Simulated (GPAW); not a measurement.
# In K-edge XANES of InAg (Pm-3m)

What does one-electron theory with a core hole give for the In K edge of InAg (Pm-3m)?

Program: GPAW 26.7.0. Level of theory: X-ray absorption from dipole matrix elements to empty bands, plane-wave PAW LDA. Results are calculated unless marked as measured.

## (1) Starting point

Symmetry: Pm-3m, No. 221, cubic system. The conventional cell has a = 3.465 Å, b = 3.465 Å, c = 3.465 Å, α = 90.00°, β = 90.00°, γ = 90.00°. In has 8 Ag at 3.00 Å nearest. Nearest to Ag lie 8 In at 3.00 Å. Farther neighbours are not listed.

Coordinates:

```
In Ag
1.0
     3.46479    0.00000    0.00000
     0.00000    3.46479    0.00000
     0.00000    0.00000    3.46479
In Ag
1 1
Direct
  0.50000 0.50000 0.50000
  0.00000 0.00000 0.00000
```

## (2) The field without a hole

The ground state comes first: it tells whether the system has a gap, which decides how the excited electron is treated.

Contents of scf.py:

```python
import numpy as np
from ase import Atoms
from ase.parallel import parprint, paropen
from gpaw import GPAW, PW, FermiDirac, Mixer, MixerDif, setup_paths
from gpaw.test import gen
setup_paths.insert(0, '.')
gen('In', name='nch1s', xcname='LDA', corehole=(1, 0, 0), write_xml=True)
from gpaw.mpi import world
world.barrier()

atoms = Atoms('InAg',
    cell=[[3.46478866, 0, 0],
     [0, 3.46478866, 0],
     [0, 0, 3.46478866]],
    scaled_positions=[[0.5, 0.5, 0.5],
     [0, 0, 0]],
    pbc=True)
atoms.calc = calc = GPAW(legacy_gpaw=True, mode=PW(430, force_complex_dtype=True), xc='LDA', setups={0: 'nch1s'},
    kpts={'size': (7, 7, 7), 'gamma': True}, occupations=FermiDirac(0.05),
    charge=0, mixer=Mixer(0.1, 5, 50), maxiter=150,
    convergence={'density': 0.0001, 'eigenstates': 1e-6}, txt='scf.txt')
energy = atoms.get_potential_energy() + calc.get_reference_energy()
ef = calc.get_fermi_level()
out = dict(energy=energy, fermi=ef, forces=atoms.get_forces().tolist())
parprint(f'all-electron energy {energy:.4f} eV, Fermi level {ef:.4f} eV')
ev = np.array([[calc.get_eigenvalues(k, s) for k in range(len(calc.get_ibz_k_points()))] for s in range(calc.get_number_of_spins())])
out['homo'], out['lumo'], out['counts'] = ev[ev < ef].max(), ev[ev > ef].min(), sorted(set((ev < ef).sum((0, 2)).tolist()))
out['filled'] = (ev[:, 0] < ef).sum(1).tolist()
import json
with paropen('out.json', 'w') as f:
    json.dump(out, f)
```

Started as:

```sh
$ OMP_NUM_THREADS=1 mpirun -n 4 gpaw python scf.py
```

Numbers of over 12 decimals in the logs are rounded to 6 here.

The log of the run:

```text
Input parameters:
  convergence: {density: 0.0001,
                eigenstates: 1e-06}
  kpts: {gamma: True,
         size: (7, 7, 7)}
  maxiter: 150
  mixer: {backend: pulay,
          beta: 0.1,
          method: separate,
          nmaxold: 5,
          weight: 50}
  mode: {ecut: 430.0,
         force_complex_dtype: True,
         name: pw}
  occupations: {fixmagmom: False,
                name: fermi-dirac,
                width: 0.05}
  setups: {0: nch1s}

Initialize ...

[... PAW data sets ...]

Reference energy: -304298.822675  # eV

Spin-paired calculation

[... convergence settings ...]
Symmetries present (total): 48
  [... symmetry matrices ...]

343 k-points: 7 x 7 x 7 Monkhorst-Pack grid
20 k-points in the irreducible part of the Brillouin zone
       k-points in crystal coordinates                weights
   0:     0.00000000    0.00000000    0.00000000          1/343
   1:     0.14285714    0.00000000    0.00000000          6/343
   2:     0.14285714    0.14285714    0.00000000         12/343
   3:     0.14285714    0.14285714    0.14285714          8/343
   4:     0.28571429    0.00000000    0.00000000          6/343
   5:     0.28571429    0.14285714    0.00000000         24/343
   6:     0.28571429    0.14285714    0.14285714         24/343
   7:     0.28571429    0.28571429    0.00000000         12/343
   8:     0.28571429    0.28571429    0.14285714         24/343
   9:     0.28571429    0.28571429    0.28571429          8/343
          ...
  19:     0.42857143    0.42857143    0.42857143          8/343

Wave functions: Plane wave expansion
  Cutoff energy: 430.000 eV
  Number of coefficients (min, max): 826, 861
  Pulay-stress correction: 0.000000 eV/Ang^3 (de/decut=0.000000)
  Using FFTW library
  Wavefunction extrapolation:
    Improved wavefunction reuse through dual PAW basis

Occupation numbers: Fermi-Dirac:
  width: 0.0500  # eV

Eigensolver
   Davidson(niter=2)

Densities:
  Coarse grid: 18*18*18 grid
  Fine grid: 36*36*36 grid
  Total Charge: 0.000000

Density mixing:
  Method: separate
  Backend: pulay
  Linear mixing parameter: 0.1
  old densities: 5
  Width of damping distribution: 1.1
  Damping of long wavelength oscillations: 50

[... Hamiltonian set-up ...]
Number of atoms: 2
Number of atomic orbitals: 21
Number of bands in calculation: 21
Number of valence electrons: 30
Bands to converge: occupied

... initialized

Initializing position-dependent things.

Density initialized from atomic densities
Creating initial wave functions:
  21 bands from LCAO basis set

Positions:
   0 In     1.732394    1.732394    1.732394    ( 0.0000,  0.0000,  0.0000)
   1 Ag     0.000000    0.000000    0.000000    ( 0.0000,  0.0000,  0.0000)

Unit cell:
           periodic     x           y           z      points  spacing
  1. axis:    yes    3.464789    0.000000    0.000000    18     0.1925
  2. axis:    yes    0.000000    3.464789    0.000000    18     0.1925
  3. axis:    yes    0.000000    0.000000    3.464789    18     0.1925

  Lengths:   3.464789   3.464789   3.464789
  Angles:   90.000000  90.000000  90.000000

Effective grid spacing dv^(1/3) = 0.1925

iter:   1    -7.623218
iter:   2    -7.387379   -2.22  -1.49
iter:   3    -7.187609   -2.21  -1.58
iter:   4    -7.178791   -2.88  -1.86
iter:   5    -7.165618   -3.32  -2.18
iter:   6    -7.160492   -3.52  -3.03
iter:   7    -7.160065c  -4.96  -3.27
iter:   8    -7.160064c  -5.74  -3.71
iter:   9    -7.160060c  -6.44c -3.80
iter:  10    -7.160059c  -7.63c -4.50c

Converged after 10 iterations.

Dipole moment: (-0.000000, -0.000000, -0.000000) |e|*Ang

Energy contributions relative to reference atoms: (reference = -304298.822675)

Kinetic:         +5.030645
Potential:       -5.384590
External:        +0.000000
XC:              -7.207560
Entropy (-ST):   -0.008696
Local:           +0.405793
SIC:             +0.000000
--------------------------
Free energy:     -7.164407
Extrapolated:    -7.160059

Showing only first 2 kpts
 Kpt  Band  Eigenvalues  Occupancy
  0    13      3.23145    2.00000
  0    14     10.87855    0.00000
  0    15     10.87855    0.00000
  0    16     10.87855    0.00000

  1    13      3.22535    2.00000
  1    14      8.89174    0.00000
  1    15     11.33075    0.00000
  1    16     11.33075    0.00000

Fermi level: 7.64969

No gap
No difference between direct/indirect transitions

Forces in eV/Ang:
  0 In   -0.00000    0.00000    0.00000
  1 Ag    0.00000    0.00000    0.00000
Scalar-relativistic atomic LDA calculation for In (Indium, Z=49)
Core hole in 1s state (1s occupation: 2.0)
750 radial gridpoints.
|------------------------------------------------|
|------------------------------------------------|
[... the atom generator's iteration count ...]

Energy contributions:
-------------------------
Kinetic:    +6115.706985
XC:          -154.227029
Potential: -11835.281838
-------------------------
Total:      -5873.801881

state      eigenvalue         ekin         rmax
-----------------------------------------------
1s^2.0 : -1017.581163  1293.631098        0.019
2s^2.0 :  -152.446255   268.061049        0.109
2p^6.0 :  -137.031768   255.000706        0.087
3s^2.0 :   -28.909165    75.654698        0.316
3p^6.0 :   -23.842856    70.276235        0.309
3d^10.0:   -15.913640    63.755979        0.258
4s^2.0 :    -4.386138    20.023956        0.769
4p^6.0 :    -2.868927    16.821852        0.815
4d^10.0:    -0.688051    10.519707        0.931
5s^2.0 :    -0.311406     2.273089        2.145
5p^1.0 :    -0.099218     1.069591        2.831
-----------------------------------------------
(units: Bohr and Hartree)

Generating PAW setup
Kinetic energy of the core from tauc = 6169.397021903992
Cutoffs:
rc(s)=2.240
rc(p)=2.350
rc(d)=2.170
rc(vbar)=2.230
rc(comp)=2.150
rc(nct)=2.350

Kinetic energy of the core states: 6004.894149
Charge: 0.0
Core electrons: 36.0
Valence electrons: 13.0
Pseudo-core charge: 0.566428
Shape function alpha=2.163
Pseudo-electron charge 6.831912
state    eigenvalue         norm
--------------------------------
5s(2) :    -0.311406     1.087807
*s    :     0.688594
5p(1) :    -0.099218     1.008179
*p    :     0.900782
4d(10):    -0.688051     0.308169
*d    :     0.311949
--------------------------------

Diagonalizing with gridspacing h=0.050

state   all-electron     PAW
-------------------------------
5s:      -0.311406    -0.312130
5p:      -0.099218    -0.099945
4d:      -0.688051    -0.689005
*f:                    0.063553
-------------------------------
all-electron energy -304305.9827 eV, Fermi level 7.6497 eV
```

It took 5.8 s on 4 MPI ranks of AMD EPYC 7R43, shared host; peak memory 0.16 GiB; 22 s of CPU time.

The mesh shows no gap, so the system is treated as a metal and the core electron is put at the Fermi level (neutral cell).

## (3) Spectrum without a core hole, In atom 1

Without a hole the spectrum is the empty density of states of the right symmetry on the absorber, weighted by matrix elements. It needs only the small cell and serves as the baseline. The data set with a hole of occupation 0 only carries the core orbital.

The absorber has 8 Ag at 3.00 Å and 6 In at 3.46 Å (cube and octahedron, as in bcc, site symmetry m-3m).

Contents of xas.py:

```python
import numpy as np
from ase import Atoms
from ase.parallel import parprint, paropen
from gpaw import GPAW, PW, FermiDirac, Mixer, MixerDif, setup_paths
from gpaw.test import gen
setup_paths.insert(0, '.')
gen('In', name='nch1s', xcname='LDA', corehole=(1, 0, 0), write_xml=True)
from gpaw.mpi import world
world.barrier()

atoms = Atoms('InAg',
    cell=[[3.46478866, 0, 0],
     [0, 3.46478866, 0],
     [0, 0, 3.46478866]],
    scaled_positions=[[0.5, 0.5, 0.5],
     [0, 0, 0]],
    pbc=True)
atoms.calc = calc = GPAW(legacy_gpaw=True, mode=PW(430, force_complex_dtype=True), xc='LDA', setups={0: 'nch1s'},
    kpts={'size': (10, 10, 10), 'gamma': True}, occupations=FermiDirac(0.1),
    charge=0, mixer=Mixer(0.1, 5, 50), maxiter=150,
    convergence={'density': 0.0001, 'eigenstates': 1e-6}, txt='scf.txt')
energy = atoms.get_potential_energy() + calc.get_reference_energy()
ef = calc.get_fermi_level()
out = dict(energy=energy, fermi=ef, forces=atoms.get_forces().tolist())
parprint(f'all-electron energy {energy:.4f} eV, Fermi level {ef:.4f} eV')
ev = np.array([[calc.get_eigenvalues(k, s) for k in range(len(calc.get_ibz_k_points()))] for s in range(calc.get_number_of_spins())])
out['homo'], out['lumo'], out['counts'] = ev[ev < ef].max(), ev[ev > ef].min(), sorted(set((ev < ef).sum((0, 2)).tolist()))
out['filled'] = (ev[:, 0] < ef).sum(1).tolist()

from ase.units import Ha
from gpaw.xas import dipole_matrix_elements
nb = int(calc.get_number_of_electrons() / 2) + 28
top = nb
nscf = calc.fixed_density(kpts={'size': (7, 7, 7), 'gamma': True},
    convergence={'eigenstates': 1.0}, txt='nscf.txt')
nscf.diagonalize_full_hamiltonian(nbands=nb)
cell = atoms.cell.array
ops = [cell.T @ U.T @ np.linalg.inv(cell.T) for U in nscf.wfs.kd.symmetry.op_scc]
E = np.arange(-25, 34, 0.1)
fwhm = np.interp(E, [4, 25], [7.91, 7.91])
Y, X, zero, highest = 0, 0, 1e9, 1e9
for spin in range(nscf.get_number_of_spins()):
    wfs = nscf.wfs
    mine = wfs.bd.get_slice()  # this rank's bands
    A = dipole_matrix_elements(wfs.setups[0])
    eps = np.zeros((wfs.kd.nibzkpts, nb))
    d = np.zeros((3, A.shape[1], wfs.kd.nibzkpts, nb), complex)
    for kpt in wfs.kpt_u:
        if kpt.s == spin and 0 in kpt.P_ani:
            eps[kpt.k, mine] = kpt.eps_n * Ha
            d[:, :, kpt.k, mine] = (kpt.weight * wfs.nspins / 2) ** 0.5 * np.inner(A, kpt.P_ani[0])
    world.sum(eps)
    world.sum(d)
    T = np.einsum('amkn,bmkn->abkn', d, d.conj()).real
    T = sum(np.einsum('ai,ijkn,bj->abkn', R, T, R) for R in ops) / len(ops)
    empty = eps > ef
    zero, highest = min(zero, eps[empty].min()), min(highest, eps[:, top - 1].min())
    lines = [(eps, T, empty)] if spin == 0 else lines + [(eps, T, empty)]
for eps, T, empty in lines:
    f = np.einsum('aakn->akn', T).reshape(3, -1)
    x = eps.ravel() - zero
    w = np.interp(x, E, fwhm) / 2.35482
    g = np.exp(-0.5 * ((E[:, None] - x) / w) ** 2) / (w * (2 * np.pi) ** 0.5)
    Y = Y + (f * empty.ravel()) @ g.T
    X = X + (f * ~empty.ravel()) @ g.T
out.update(E=E.round(2).tolist(), xas=Y.tolist(), xes=X.tolist(), zero=zero, valid=highest - zero, nk=len(eps), nb=nb)
for i in range(0, len(E), 10):
    parprint(f'{E[i]:7.2f}', *(f'{v:10.3e}' for v in Y[:, i]))
import json
with paropen('out.json', 'w') as f:
    json.dump(out, f)
```

Started as:

```sh
$ OMP_NUM_THREADS=1 mpirun -n 4 gpaw python xas.py
```

The log of the run:

```text
Input parameters:
  convergence: {density: 0.0001,
                eigenstates: 1e-06}
  kpts: {gamma: True,
         size: (10, 10, 10)}
  maxiter: 150
  mixer: {backend: pulay,
          beta: 0.1,
          method: separate,
          nmaxold: 5,
          weight: 50}
  mode: {ecut: 430.0,
         force_complex_dtype: True,
         name: pw}
  occupations: {fixmagmom: False,
                name: fermi-dirac,
[...]
*d    :     0.311949
--------------------------------

Diagonalizing with gridspacing h=0.050

state   all-electron     PAW
-------------------------------
5s:      -0.311406    -0.312130
5p:      -0.099218    -0.099945
4d:      -0.688051    -0.689005
*f:                    0.063553
-------------------------------
all-electron energy -304305.9802 eV, Fermi level 7.8017 eV
[...]
32.00  1.696e-08  1.696e-08  1.696e-08
  33.00  1.724e-08  1.724e-08  1.724e-08
[key lines of the parts left out:]
Converged after 10 iterations.
Dipole moment: (-0.000000, -0.000000, -0.000000) |e|*Ang
Free energy:     -7.171674
Fermi level: 7.80170
```

Elapsed: 13 s, on 4 MPI ranks; peak memory 0.25 GiB; 50 s of CPU time.

The In K spectrum, In atom 1, no core hole (energy from the lowest empty level; intensity scaled to a mean of 1 over the first 20 eV):

| E (eV) | intensity |
| --- | --- |
| -2.0 | 0.25 |
| -1.5 | 0.31 |
| -1.0 | 0.37 |
| -0.5 | 0.44 |
| 0.0 | 0.51 |
| 0.5 | 0.58 |
| 1.0 | 0.66 |
| 1.5 | 0.74 |
| 2.0 | 0.81 |
| 2.5 | 0.88 |
| 3.0 | 0.95 |
| 3.5 | 1.01 |
| 4.0 | 1.06 |
| 4.5 | 1.11 |
| 5.0 | 1.14 |
| 5.5 | 1.17 |
| 6.0 | 1.19 |
| 6.5 | 1.20 |
| 7.0 | 1.21 |
| 7.5 | 1.20 |
| 8.0 | 1.20 |
| 8.5 | 1.19 |
| 9.0 | 1.17 |
| 9.5 | 1.15 |
| 10.0 | 1.13 |
| 10.5 | 1.11 |
| 11.0 | 1.08 |
| 11.5 | 1.06 |
| 12.0 | 1.03 |
| 12.5 | 1.01 |
| 13.0 | 0.99 |
| 13.5 | 0.97 |
| 14.0 | 0.95 |
| 14.5 | 0.94 |
| 15.0 | 0.93 |
| 15.5 | 0.92 |
| 16.0 | 0.92 |
| 16.5 | 0.92 |
| 17.0 | 0.92 |
| 17.5 | 0.92 |
| 18.0 | 0.93 |
| 18.5 | 0.94 |
| 19.0 | 0.94 |
| 19.5 | 0.95 |
| 20.0 | 0.96 |
| 20.5 | 0.96 |
| 21.0 | 0.97 |
| 21.5 | 0.97 |
| 22.0 | 0.96 |
| 22.5 | 0.96 |
| 23.0 | 0.95 |
| 23.5 | 0.95 |
| 24.0 | 0.94 |
| 24.5 | 0.92 |
| 25.0 | 0.91 |
| 25.5 | 0.90 |
| 26.0 | 0.89 |
| 26.5 | 0.88 |
| 27.0 | 0.87 |
| 27.5 | 0.86 |
| 28.0 | 0.85 |
| 28.5 | 0.85 |
| 29.0 | 0.85 |
| 29.5 | 0.86 |
| 30.0 | 0.86 |
| 30.5 | 0.87 |
| 31.0 | 0.88 |
| 31.5 | 0.89 |

Main maxima below 28 eV (height): 7.2 eV (1.21) and 21.4 eV (0.97). A K edge sees empty p states on the absorber.

The same matrix elements for filled bands give the In K emission of In atom 1 (ground-state approximation; energy from the lowest empty level, largest value 1):

| E (eV) | emission |
| --- | --- |
| -24.00 | 0.00 |
| -23.25 | 0.00 |
| -22.50 | 0.00 |
| -21.75 | 0.00 |
| -21.00 | 0.00 |
| -20.25 | 0.00 |
| -19.50 | 0.00 |
| -18.75 | 0.00 |
| -18.00 | 0.00 |
| -17.25 | 0.00 |
| -16.50 | 0.01 |
| -15.75 | 0.01 |
| -15.00 | 0.01 |
| -14.25 | 0.02 |
| -13.50 | 0.04 |
| -12.75 | 0.06 |
| -12.00 | 0.09 |
| -11.25 | 0.13 |
| -10.50 | 0.19 |
| -9.75 | 0.26 |
| -9.00 | 0.34 |
| -8.25 | 0.44 |
| -7.50 | 0.55 |
| -6.75 | 0.66 |
| -6.00 | 0.76 |
| -5.25 | 0.85 |
| -4.50 | 0.93 |
| -3.75 | 0.98 |
| -3.00 | 1.00 |
| -2.25 | 0.99 |
| -1.50 | 0.94 |
| -0.75 | 0.87 |
| 0.00 | 0.77 |
| 0.75 | 0.66 |
| 1.50 | 0.54 |
| 2.25 | 0.43 |
| 3.00 | 0.33 |

Emission maxima: -3.0 eV (1.00).

## (4) Reference energy of the supercell

The photon energy needs a difference of total energies, so the cell and mesh of the coming hole run are first run without a hole.

scf.py: that of step 2 with these lines changed.

```diff
@@ -10,11 +10,17 @@
 
-atoms = Atoms('InAg',
-    cell=[[3.46478866, 0, 0],
-     [0, 3.46478866, 0],
-     [0, 0, 3.46478866]],
-    scaled_positions=[[0.5, 0.5, 0.5],
-     [0, 0, 0]],
+atoms = Atoms('In4Ag4',
+    cell=[[3.46478866, 3.46478866, 3.46478866],
+     [-3.46478866, 3.46478866, -3.46478866],
+     [-3.46478866, -3.46478866, 3.46478866]],
+    scaled_positions=[[0.5, 0, 0],
+     [0.5, 0.5, 0.5],
+     [0, 0, 0.5],
+     [0, 0.5, 0],
+     [0, 0, 0],
+     [0, 0.5, 0.5],
+     [0.5, 0, 0.5],
+     [0.5, 0.5, 0]],
     pbc=True)
 atoms.calc = calc = GPAW(legacy_gpaw=True, mode=PW(430, force_complex_dtype=True), xc='LDA', setups={0: 'nch1s'},
-    kpts={'size': (7, 7, 7), 'gamma': True}, occupations=FermiDirac(0.05),
+    kpts={'size': (5, 5, 5), 'gamma': True}, occupations=FermiDirac(0.1),
     charge=0, mixer=Mixer(0.1, 5, 50), maxiter=150,
```

Started as:

```sh
$ OMP_NUM_THREADS=1 mpirun -n 4 gpaw python scf.py
```

The log of the run:

```text
Input parameters:
  convergence: {density: 0.0001,
                eigenstates: 1e-06}
  kpts: {gamma: True,
         size: (5, 5, 5)}
  maxiter: 150
  mixer: {backend: pulay,
          beta: 0.1,
          method: separate,
          nmaxold: 5,
          weight: 50}
  mode: {ecut: 430.0,
         force_complex_dtype: True,
         name: pw}
  occupations: {fixmagmom: False,
                name: fermi-dirac,
[...]
*s    :     0.688594
5p(1) :    -0.099218     1.008179
*p    :     0.900782
4d(10):    -0.688051     0.308169
*d    :     0.311949
--------------------------------

Diagonalizing with gridspacing h=0.050

state   all-electron     PAW
-------------------------------
5s:      -0.311406    -0.312130
5p:      -0.099218    -0.099945
4d:      -0.688051    -0.689005
*f:                    0.063553
-------------------------------
all-electron energy -1217223.9827 eV, Fermi level 7.8332 eV
[key lines of the parts left out:]
Converged after 12 iterations.
Dipole moment: (0.000000, 0.000000, 0.000000) |e|*Ang
Free energy:    -28.740101
Fermi level: 7.83318
```

The job ended after 33 s (4 MPI ranks; peak memory 0.25 GiB; 2.2 min of CPU time).

Reference energy: -1217223.983 eV with the cores included.

(Part 1 of 2 ends here.)

[Banner, clock and machine lines of the logs are left out without a mark of their own.]

[Logs are printed without paths, hosts, clocks, repeated set-up lines and the standing remarks that a program may print on its own settings, such as how far it seeks lower states.]

[Hosts, paths, dates, database ids (printed as entryN), source tags and the programs' standing remarks are cut or masked in the printed files.]

[Lists of maxima count a maximum above −3 eV only where it reaches 4 % of the highest in the window and stands out from its surroundings by 2 % of it (1.5 % where it reaches 55 %); shoulders and weaker maxima are passed over, and of the rest the first, up to two pre-edge ones and the few strongest are named.]
